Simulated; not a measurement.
## Sb chain started as a zigzag under tension and compression

Wanted: energy, moment and open channels of the Sb chain started as a zigzag from 12 % compression to 30 % stretch.

Main program and level: unnamed code; DFT PBE, plane waves, PAW; relaxation of a chain's period, in the first sound run; inputs show where later runs differ.

## 1. Set-up

The cell holds 2 atoms: 2 Sb. Cell: a = 9.000 Å, b = 7.500 Å, c = 4.664 Å, α = 90.0°, β = 90.0°, γ = 90.0°. Vacuum lies along a and b. The structure's axis is c.

## 2. The relaxed wire

Band widths follow the bond lengths, so the chain is relaxed first. The atoms and the third cell vector are free; the box across stays fixed as vacuum. Moments are seeded so that a magnetic state can form if it lies lower. A Fermi-Dirac smearing is set since the result may be a metal. The pressure printed is a third of the stress's trace over the whole box, vacuum included; only the stress along the axis is relaxed.

Contents of input.yaml:

```yaml
crystal:
  lattice:
    - [9.0, 0.0, 0.0]
    - [0.0, 7.5, 0.0]
    - [0.0, 0.0, 4.6637291855]
  atoms:
    - { symbol: Sb, position: [0.431118089, 0.5, 0.0], spin: 0.3 }
    - { symbol: Sb, position: [0.568881911, 0.5, 0.5], spin: 0.3 }
magnetization:
  spin_polarized: true
kpoints:
  mp_grid: { grid: [1, 1, 18] }
scf:
  occupations: { method: fermi_dirac, width: 0.05 }
hamiltonian:
  xc: pbe
relax:
  cell: { fix: [a, b, alpha, beta, gamma] }
  max_steps: 60
```

On the command line:

```bash
> dft run input.yaml --threads 4 --pin off --max-ram 8192MiB --backend cpu --events-out ev --progress --plain --runs-dir out
```

Numbers of over 12 decimals in the logs are rounded to 6 here.

The log of the run:

```text
Engine: dft, aarch64-unknown-linux-gnu
Pseudopotentials: kind: paw
Pseudopotential: Sb, paw, valence charge 15, recommended cutoff 420 eV (normal), Sb.paw
Functional definition: PBE
  parameter kappa = 0.804
  parameter beta = 0.066725
  exchange = pbe_x(kappa = kappa, mu = beta*pi^2/3)
  correlation = pbe_c(beta = beta)
Crystal: 2 atoms, lattice volume = 314.802 Å³
Basis set: ecut = 420 eV, 6133 PW (Γ), exchange–correlation on 128×108×64 points (8 copies of the dense FFT grid, shifted against one another)
Bands: 20, of which v1, the nominal top of the filled ones, is band 15 counted from 1 (14 counted from 0)
Symmetry: 8 space group operations
Space group: Pmma (ITA 51), of the structure as read, at distance tolerance 6.8e-5 Å
Magnetic group: BNS 51.289 (UNI 387), of the structure as read, at distance tolerance 6.8e-5 Å
k-points: 10 of 18
Non-local potential: Sb, projectors of the file, l = 0: 2, l = 1: 2, l = 2: 2, l = 3: 2
PAW form: soft (Blöchl's): semilocal exchange-correlation on the pseudo side does not see the compensation charge
PAW one-centre angular grid: Sb, 590 points (default); XC on 64 Gauss nodes
Initial density: superposition of atomic densities (neutral atoms: chi_scale 0, normalization atom)
Starting moments: Σ|m| = 0.6 μB on 2 of 2 sites
Initial wavefunctions: pseudopotential atomic-orbital guess
Functional: x = pbe(κ = 0.804, μ = 0.219515), c = pbe(β = 0.066725)
iter 1 solved again at ethr=6.61e-4 eV; its pass at ethr=3.10e-3 eV (dr2=1.98e-1 eV) is discarded
SCF iter   1: F=—  HF=-12966.938435 eV  |F-HF|=—  |Δ(HF+E_count)|=         —  Δρ=7.76e-3 (↑7.60e-3 ↓7.76e-3)  dr2=2.03e-1  dr2_m=1.35e-1  M=0.092 μB ∫|m|=0.092 μB  β_m=0.30  ethr=6.61e-4  ⟨swp⟩=1.0  Hψ=2896  notcnv=0
preconditioner: auto → LDOS  [metal: Δε(μ)=0.085 eV  Ē_g=7.125 eV  σ=0.050 eV  W_gap=0.40  n_scr=38 (ndim 8)  ℏωp=6.2 eV  f_vac=0.646  D(μ)=2.05/eV (n_scr^D=4)]
spin=Collinear: LDOS preconditioning applied to the charge; magnetization (m = ρ↑ − ρ↓) channel mixes plain (no charge-response kernel on spin).
SCF iter   2: F=—  HF=-12966.919614 eV  |F-HF|=—  |Δ(HF+E_count)|=   1.88e-2  Δρ=5.63e-3 (↑5.28e-3 ↓5.63e-3)  dr2=1.09e-1  dr2_m=6.79e-2  M=0.071 μB ∫|m|=0.071 μB  β_m=0.30  ethr=6.61e-4  ⟨swp⟩=2.0  Hψ=463  notcnv=0
SCF iter   3: F=—  HF=-12966.893814 eV  |F-HF|=—  |Δ(HF+E_count)|=   2.58e-2  Δρ=3.74e-3 (↑3.27e-3 ↓3.74e-3)  dr2=5.43e-3  dr2_m=3.42e-2  M=0.051 μB ∫|m|=0.052 μB  β_m=0.30  ethr=3.63e-4  ⟨swp⟩=3.4  Hψ=670  notcnv=0
SCF iter   4: F=—  HF=-12966.901176 eV  |F-HF|=—  |Δ(HF+E_count)|=   7.36e-3  Δρ=2.50e-3 (↑2.41e-3 ↓2.50e-3)  dr2=1.59e-3  dr2_m=1.71e-2  M=0.043 μB ∫|m|=0.043 μB  β_m=0.30  ethr=1.81e-5  ⟨swp⟩=3.0  Hψ=821  notcnv=0
SCF iter   5: F=—  HF=-12966.903226 eV  |F-HF|=—  |Δ(HF+E_count)|=   2.05e-3  Δρ=1.78e-3 (↑1.78e-3 ↓1.67e-3)  dr2=1.19e-4  dr2_m=8.57e-3  M=0.035 μB ∫|m|=0.036 μB  β_m=0.30  ethr=5.28e-6  ⟨swp⟩=2.2  Hψ=604  notcnv=0
SCF iter   6: F=—  HF=-12966.904031 eV  |F-HF|=—  |Δ(HF+E_count)|=   8.05e-4  Δρ=1.23e-3 (↑1.22e-3 ↓1.23e-3)  dr2=1.77e-5  dr2_m=4.30e-3  M=0.030 μB ∫|m|=0.030 μB  β_m=0.30  ethr=3.96e-7  ⟨swp⟩=2.0  Hψ=744  notcnv=0
SCF iter   7: F=—  HF=-12966.904440 eV  |F-HF|=—  |Δ(HF+E_count)|=   4.09e-4  Δρ=8.73e-4 (↑8.59e-4 ↓8.73e-4)  dr2=5.00e-6  dr2_m=2.16e-3  M=0.025 μB ∫|m|=0.025 μB  β_m=0.30  ethr=5.92e-8  ⟨swp⟩=2.0  Hψ=473  notcnv=0
Mixer restart at iter 7: flushing history
spin-set hold released at iteration 7 (site moments contracting): the magnetisation degrees of freedom join the quasi-Newton model from the next iteration; the mixer history was flushed
SCF iter   8: F=—  HF=-12966.904659 eV  |F-HF|=—  |Δ(HF+E_count)|=   2.19e-4  Δρ=6.19e-4 (↑6.12e-4 ↓6.19e-4)  dr2=2.39e-6  dr2_m=1.09e-3  M=0.021 μB ∫|m|=0.021 μB  β_m=0.65  ethr=1.67e-8  ⟨swp⟩=2.5  Hψ=630  notcnv=0
SCF iter   9: F=—  HF=-12966.904945 eV  |F-HF|=—  |Δ(HF+E_count)|=   2.87e-4  Δρ=3.80e-5 (↑3.66e-5 ↓3.80e-5)  dr2=8.71e-8  dr2_m=4.00e-6  M=0.008 μB ∫|m|=0.009 μB  β_m=0.82  ethr=7.96e-9  ⟨swp⟩=3.5  Hψ=844  notcnv=0
SCF iter  10: F=—  HF=-12966.904977 eV  |F-HF|=—  |Δ(HF+E_count)|=   3.11e-5  Δρ=2.29e-5 (↑2.26e-5 ↓2.29e-5)  dr2=2.44e-8  dr2_m=1.49e-6  M=0.005 μB ∫|m|=0.006 μB  β_m=0.91  ethr=2.90e-10  ⟨swp⟩=6.0  Hψ=1541  notcnv=0
SCF iter  11: F=—  HF=-12966.904986 eV  |F-HF|=—  |Δ(HF+E_count)|=   9.11e-6  Δρ=5.42e-6 (↑4.23e-6 ↓5.42e-6)  dr2=1.51e-7  dr2_m=3.50e-8  M=0.001 μB ∫|m|=0.001 μB  β_m=0.82  ethr=8.15e-11  ⟨swp⟩=6.0  Hψ=1561  notcnv=0
SCF iter  12: F=—  HF=-12966.904986 eV  |F-HF|=—  |Δ(HF+E_count)|=   1.61e-7  Δρ=1.83e-6 (↑1.83e-6 ↓1.41e-6)  dr2=8.81e-9  dr2_m=5.92e-9  M=0.000 μB ∫|m|=0.000 μB  β_m=0.85  ethr=8.15e-11  ⟨swp⟩=2.2  Hψ=1517  notcnv=0
SCF iter  13: F=—  HF=-12966.904986 eV  |F-HF|=—  |Δ(HF+E_count)|=   3.24e-8  Δρ=4.14e-7 (↑4.14e-7 ↓3.69e-7)  dr2=7.93e-10  dr2_m=2.67e-10  M=0.000 μB ∫|m|=0.000 μB  β_m=0.78  ethr=2.94e-11  ⟨swp⟩=4.2  Hψ=1194  notcnv=0
SCF iter  14: F=-12966.904986 eV  HF=-12966.904986 eV  |F-HF|=4.73e-11  |Δ(HF+E_count)|=   1.11e-9  Δρ=7.59e-8 (↑7.59e-8 ↓7.53e-8)  dr2=3.51e-11  dr2_m=1.22e-11  M=0.000 μB ∫|m|=0.000 μB  ethr=2.64e-12  ⟨swp⟩=3.4  Hψ=971  notcnv=0
WARN: the starting moments were not kept: the SCF closed with an absolute magnetisation of 8.9e-6 μB, where they sum to 0.6 μB in size (2 sites). That is at most 0.1 of that sum. Measured as dr2_m measures the in/out step, that magnetisation stands 6.5e-12 eV from none, at or under the dr2_threshold of 1.0e-7 eV: it is no larger than a step whose dr2_m would equal this threshold. The system may hold no moment; this S [...]
SCF 1 converged in 14 iterations: F = -12966.904986 eV  dr2 = 3.51e-11
  greatest PAW one-centre occupation: 0.996 electrons in one spin orbital (limit 2), on the Sb atom at site 1 (counted from 0), in its partial waves of l = 2
relax step   1: F+E_penalty+E_count = -12966.90498585 eV  Δ(F+E_penalty+E_count) = +0.000e0 eV  max|allowed force component| = 1.535e0 eV/Å  Δτ_max = 0.0000 Å  P = +0.830 GPa  Ω = 314.802 Å³  fix = [a, b, alpha, beta, gamma]  reactions: a +0.985, b +0.201 GPa  (14 SCF iters, dr2 threshold 1.00e-7 eV, accepted)
Crystal: 2 atoms, lattice volume = 314.976 Å³
Basis set: ecut = 420 eV, 6137 PW (Γ), exchange–correlation on 128×108×64 points (8 copies of the dense FFT grid, shifted against one another)
Initial density: handed on by an earlier stage of this run
Starting moments: Σ|m| = 0.6 μB on 2 of 2 sites; this step starts from the density that it was given
Initial wavefunctions: those handed on with the density
[...]
SCF 3 converged in 8 iterations: F = -12967.589891 eV  dr2 = 2.03e-10
relax step   3: F+E_penalty+E_count = -12967.58989148 eV  Δ(F+E_penalty+E_count) = -2.257e-1 eV  max|allowed force component| = 7.176e-1 eV/Å  Δτ_max = 0.1190 Å  P = -1.039 GPa  Ω = 299.236 Å³  energy of the carried Pulay correction = +6.597e-4 eV  fix = [a, b, alpha, beta, gamma]  reactions: a -0.806, b +0.210 GPa  (8 SCF iters, dr2 threshold 2.00e-7 eV, accepted)
[...]
relax step   4: F+E_penalty+E_count = -12967.78799093 eV  Δ(F+E_penalty+E_count) = -1.981e-1 eV  max|allowed force component| = 8.496e-2 eV/Å  Δτ_max = 0.0229 Å  P = -0.340 GPa  Ω = 284.060 Å³  energy of the carried Pulay correction = +1.336e-3 eV  fix = [a, b, alpha, beta, gamma]  reactions: a -0.018, b +0.205 GPa  (8 SCF iters, dr2 threshold 2.00e-7 eV, accepted)
[...]
relax step   5: F+E_penalty+E_count = -12967.85415817 eV  Δ(F+E_penalty+E_count) = -6.617e-2 eV  max|allowed force component| = 9.803e-2 eV/Å  Δτ_max = 0.0401 Å  P = -0.043 GPa  Ω = 268.706 Å³  energy of the carried Pulay correction = +2.056e-3 eV  fix = [a, b, alpha, beta, gamma]  reactions: a -0.242, b +0.214 GPa  (7 SCF iters, dr2 threshold 2.00e-7 eV, accepted)
[...]
relax step   6: F+E_penalty+E_count = -12967.85465185 eV  Δ(F+E_penalty+E_count) = -4.937e-4 eV  max|allowed force component| = 3.000e-2 eV/Å  Δτ_max = 0.0025 Å  P = +0.009 GPa  Ω = 268.315 Å³  energy of the carried Pulay correction = +2.075e-3 eV  fix = [a, b, alpha, beta, gamma]  reactions: a -0.165, b +0.213 GPa  (6 SCF iters, dr2 threshold 2.00e-7 eV, accepted)
[...]
relax step   7: F+E_penalty+E_count = -12967.85469484 eV  Δ(F+E_penalty+E_count) = -4.299e-5 eV  max|allowed force component| = 1.104e-3 eV/Å  Δτ_max = 0.0015 Å  P = +0.027 GPa  Ω = 268.324 Å³  energy of the carried Pulay correction = +2.074e-3 eV  fix = [a, b, alpha, beta, gamma]  reactions: a -0.129, b +0.213 GPa  (5 SCF iters, dr2 threshold 5.62e-8 eV, accepted)
Basis set: ecut = 420 eV, 5267 PW (Γ), exchange–correlation on 128×108×54 points (8 copies of the dense FFT grid, shifted against one another)
Initial wavefunctions: pseudopotential atomic-orbital guess (no wavefunctions were taken with the density)
iter 1 solved again at ethr=1.01e-6 eV; its pass at ethr=3.10e-3 eV (dr2=3.04e-4 eV) is discarded
SCF iter   1: F=—  HF=-12967.853230 eV  |F-HF|=—  |Δ(HF+E_count)|=         —  Δρ=3.06e-5 (↑3.06e-5 ↓3.06e-5)  dr2=1.18e-6  dr2_m=2.85e-11  M=0.000 μB ∫|m|=0.000 μB  β_m=0.30  ethr=1.01e-6  ⟨swp⟩=3.2  Hψ=3196  notcnv=0
spin=Collinear: LDOS preconditioning applied to the charge; magnetization (m = ρ↑ − ρ↓) channel mixes plain (no charge-response kernel on spin).
SCF iter   2: F=—  HF=-12967.853236 eV  |F-HF|=—  |Δ(HF+E_count)|=   6.53e-6  Δρ=2.17e-5 (↑2.17e-5 ↓2.17e-5)  dr2=5.85e-7  dr2_m=1.43e-11  M=0.000 μB ∫|m|=0.000 μB  β_m=0.63  ethr=3.95e-9  ⟨swp⟩=2.1  Hψ=656  notcnv=0
SCF iter   3: F=—  HF=-12967.853239 eV  |F-HF|=—  |Δ(HF+E_count)|=   2.50e-6  Δρ=1.43e-6 (↑1.42e-6 ↓1.43e-6)  dr2=1.69e-8  dr2_m=6.55e-14  M=0.000 μB ∫|m|=0.000 μB  β_m=0.57  ethr=1.95e-9  ⟨swp⟩=3.0  Hψ=702  notcnv=0
SCF iter   4: F=—  HF=-12967.853239 eV  |F-HF|=—  |Δ(HF+E_count)|=  9.09e-11  Δρ=7.14e-7 (↑7.13e-7 ↓7.14e-7)  dr2=3.60e-9  dr2_m=2.77e-14  M=0.000 μB ∫|m|=0.000 μB  β_m=0.78  ethr=5.62e-11  ⟨swp⟩=3.0  Hψ=702  notcnv=0
SCF iter   5: F=—  HF=-12967.853239 eV  |F-HF|=—  |Δ(HF+E_count)|=  4.84e-10  Δρ=1.74e-7 (↑1.74e-7 ↓1.74e-7)  dr2=2.08e-10  dr2_m=5.99e-15  M=0.000 μB ∫|m|=0.000 μB  β_m=0.72  ethr=1.20e-11  ⟨swp⟩=2.0  Hψ=490  notcnv=0
SCF iter   6: F=—  HF=-12967.853239 eV  |F-HF|=—  |Δ(HF+E_count)|=  8.75e-10  Δρ=5.83e-8 (↑5.77e-8 ↓5.83e-8)  dr2=2.53e-11  dr2_m=1.75e-15  M=0.000 μB ∫|m|=0.000 μB  β_m=0.86  ethr=1.00e-12  ⟨swp⟩=2.0  Hψ=702  notcnv=0
SCF iter   7: F=-12967.853239 eV  HF=-12967.853239 eV  |F-HF|=3.64e-12  |Δ(HF+E_count)|=  2.73e-11  Δρ=1.27e-8 (↑1.26e-8 ↓1.27e-8)  dr2=2.39e-12  dr2_m=2.42e-16  M=0.000 μB ∫|m|=0.000 μB  ethr=1.00e-12  ⟨swp⟩=5.8  Hψ=1510  notcnv=0
the starting moments were not kept: the SCF closed with an absolute magnetisation of 5.3e-8 μB, where they sum to 0.6 μB in size (2 sites). That is at most 0.1 of that sum. Measured as dr2_m measures the in/out step, that magnetisation stands 1.9e-16 eV from none, at or under the dr2_threshold of 2.0e-11 eV: it is no larger than a step whose dr2_m would equal this threshold.
SCF 8 converged in 7 iterations: F = -12967.853239 eV  dr2 = 2.39e-12
relax step   8: F+E_penalty+E_count = -12967.85323887 eV  Δ(F+E_penalty+E_count) = +1.456e-3 eV  max|allowed force component| = 1.631e-3 eV/Å  Δτ_max = 0.0000 Å  P = +0.025 GPa  Ω = 268.324 Å³  fix = [a, b, alpha, beta, gamma]  reactions: a -0.130, b +0.212 GPa  stress off target by 6.07e-3 GPa on what of the cell is left free  SCF on the basis re-selected at this cell (its energy is not comparable with the rows above)  (7 SCF iters)
basis re-selected at this cell: Δ(F+E_penalty+E_count) = +1.456e-3 eV, ΔP = -0.002 GPa vs the last step (what re-selecting the basis moved, of the pressure what is left beyond the Pulay correction that the steps carried, after the strain that the cell walked since its last selection, with what the two solves' SCF thresholds leave and, on support functions, any second-order correction that the steps lacked; it is no measure of the basis error at this ecutwfc). The dense FFT grid was sized anew with the basis: this SCF ran on 64×54×27 points, the steps before it on 64×54×32, so part of this shift can come from that change (see relax.cell in the input reference). [rest of the remark cut]
SCF converged after 7 iterations
Magnetization: 0.0000 μB (15.0000 up, 15.0000 down)
Absolute magnetization: 0.0000 μB (∫|ρ↑−ρ↓|, with the PAW one-centre terms)
Spin contamination: 0.0000 ħ² per cell (⟨S²⟩ above its minimum at these occupations)
Per-site moments (μB) at R_I (Å): [(7.838920013846664e-9, 1.132545), (7.838919880999977e-9, 1.132545)]
Free energy (F): -12967.853239 eV
Harris-Foulkes:  -12967.853239 eV  (|F-HF|=3.64e-12)
Internal energy: -12967.845362 eV  (E = F + TS)
E sigma→0 (E₀):  -12967.849300 eV
Entropy (-TS):   -0.007877 eV (-3.939 meV/atom)
Fermi energy:    -1.500247 eV
--- Per-component energies (eV) ---
  E_band       = -657.146864
  E_kinetic    = 411.668555
  E_local      = -7034.766546  (includes V_loc(G=0)·N_el)
  E_nonlocal   = 724.165310
  E_hartree    = 3209.673150
  E_xc         = -274.560928
  E_vxc        = -189.123966  (∫ρ·V_xc dr)
  E_paw        = -9150.416156  (= ΣΔE_a)
  E_vpaw       = -988.436381  (= ΣTr[D̂ρ^β])
  E_aug_tail   = -0.000003  (compensation charges beyond the density's cutoff)
  E_ewald      = -853.608744
  E_smearing   = -0.007877  (= −TS)
  E_closure    = 0.000000  (closes the sum)
  Σ components = -12967.853239   (vs F -12967.853239, Δ=0.00e0)
--- Forces (eV/Å), atoms counted from 1 ---
  atom   1  Sb    -0.00163113     0.00000000     0.00000000
  atom   2  Sb     0.00163113    -0.00000000    -0.00000000
  max |Σ_I F_I| component: 4.34e-19 eV/Å
--- Stress (GPa, compression-positive) ---
       -0.129814      -0.000000       0.000000
       -0.000000       0.211843      -0.000000
        0.000000      -0.000000      -0.006074
  P = ⅓ Tr σ = 0.0253 GPa (0.253 kbar)
--- Relaxed structure (7 steps of the walk, 7 accepted, 1 SCFs on fresh bases) ---
  F+E_penalty+E_count = -12967.85323887 eV   max|allowed force component| = 1.631e-3 eV/Å   (the final SCF, on the basis selected at the relaxed cell)
  cell:  # Å, volume = 268.3241 Å³
    - [9.0, 0, 0]
    - [0, 7.5, 0]
    - [0, 0, 3.975172]
  atoms:
    - { symbol: Sb, position: [0.394772, 0.500000, 0] }
    - { symbol: Sb, position: [0.605228, 0.500000, 0.5] }
```

Wall time 18 s (4 threads of Arm Neoverse V2, shared host); peak memory 0.61 GiB.

Step by step:

| step | energy less that of the first step (eV) | largest force component (eV/Å) | pressure (GPa) | volume (Å³) |
| --- | --- | --- | --- | --- |
| 1 | 0.0000 | 1.5347 | 0.83 | 314.80 |
| 2 | -0.4592 | 0.4454 | -0.62 | 314.98 |
| 3 | -0.6849 | 0.7176 | -1.04 | 299.24 |
| 4 | -0.8830 | 0.0850 | -0.34 | 284.06 |
| 5 | -0.9492 | 0.0980 | -0.04 | 268.71 |
| 6 | -0.9497 | 0.0300 | 0.01 | 268.31 |
| 7 | -0.9497 | 0.0011 | 0.03 | 268.32 |
| 8* | -0.9483 | 0.0016 | 0.03 | 268.32 |

Relaxation steps marked * repeat the geometry before them on a plane-wave basis chosen anew for their cell, so energy and pressure can jump there.

The run keeps the 8 symmetry operations that it works with, so distortions that break them were not tested.

| cell as run | before | after | change |
| --- | --- | --- | --- |
| c (Å) | 4.664 | 3.975 | -14.8 % |

The atoms that moved most (Å, along periodic axes as changes of fractional coordinates times the final cell, across vacuum about the mean position):

```csv
atom,dx,dy,dz,length
Sb1,-0.327,0.000,0.000,0.327
Sb2,0.327,0.000,0.000,0.327
```

The relaxed structure:

```
Sb
1.0
     9.00000    0.00000    0.00000
     0.00000    7.50000    0.00000
     0.00000    0.00000    3.97517
Sb
2
Direct
  0.39477 0.50000 0.00000
  0.60523 0.50000 0.50000
```

This step gave:

- energy at zero smearing: -12967.8493 eV
- cell length along the wire: 3.975 Å

The cell's length comes to 3.975 Å with no moment. That is -15 % against the start, more than a small adjustment.

The cell shrank by 14.8 % in its periodic edges. From the first step to the last the energy fell by 0.948 eV, across changes of basis, and the largest move was 0.33 Å (Sb1 and 1 other atom alike).

(Continued in part 2 of 4.)

[Logs are printed without paths, hosts, clocks, repeated set-up lines and the standing remarks that a program may print on its own settings, such as how far it seeks lower states.]

[Hosts, paths, dates, database ids (printed as entryN), source tags and the programs' standing remarks are cut or masked in the printed files.]
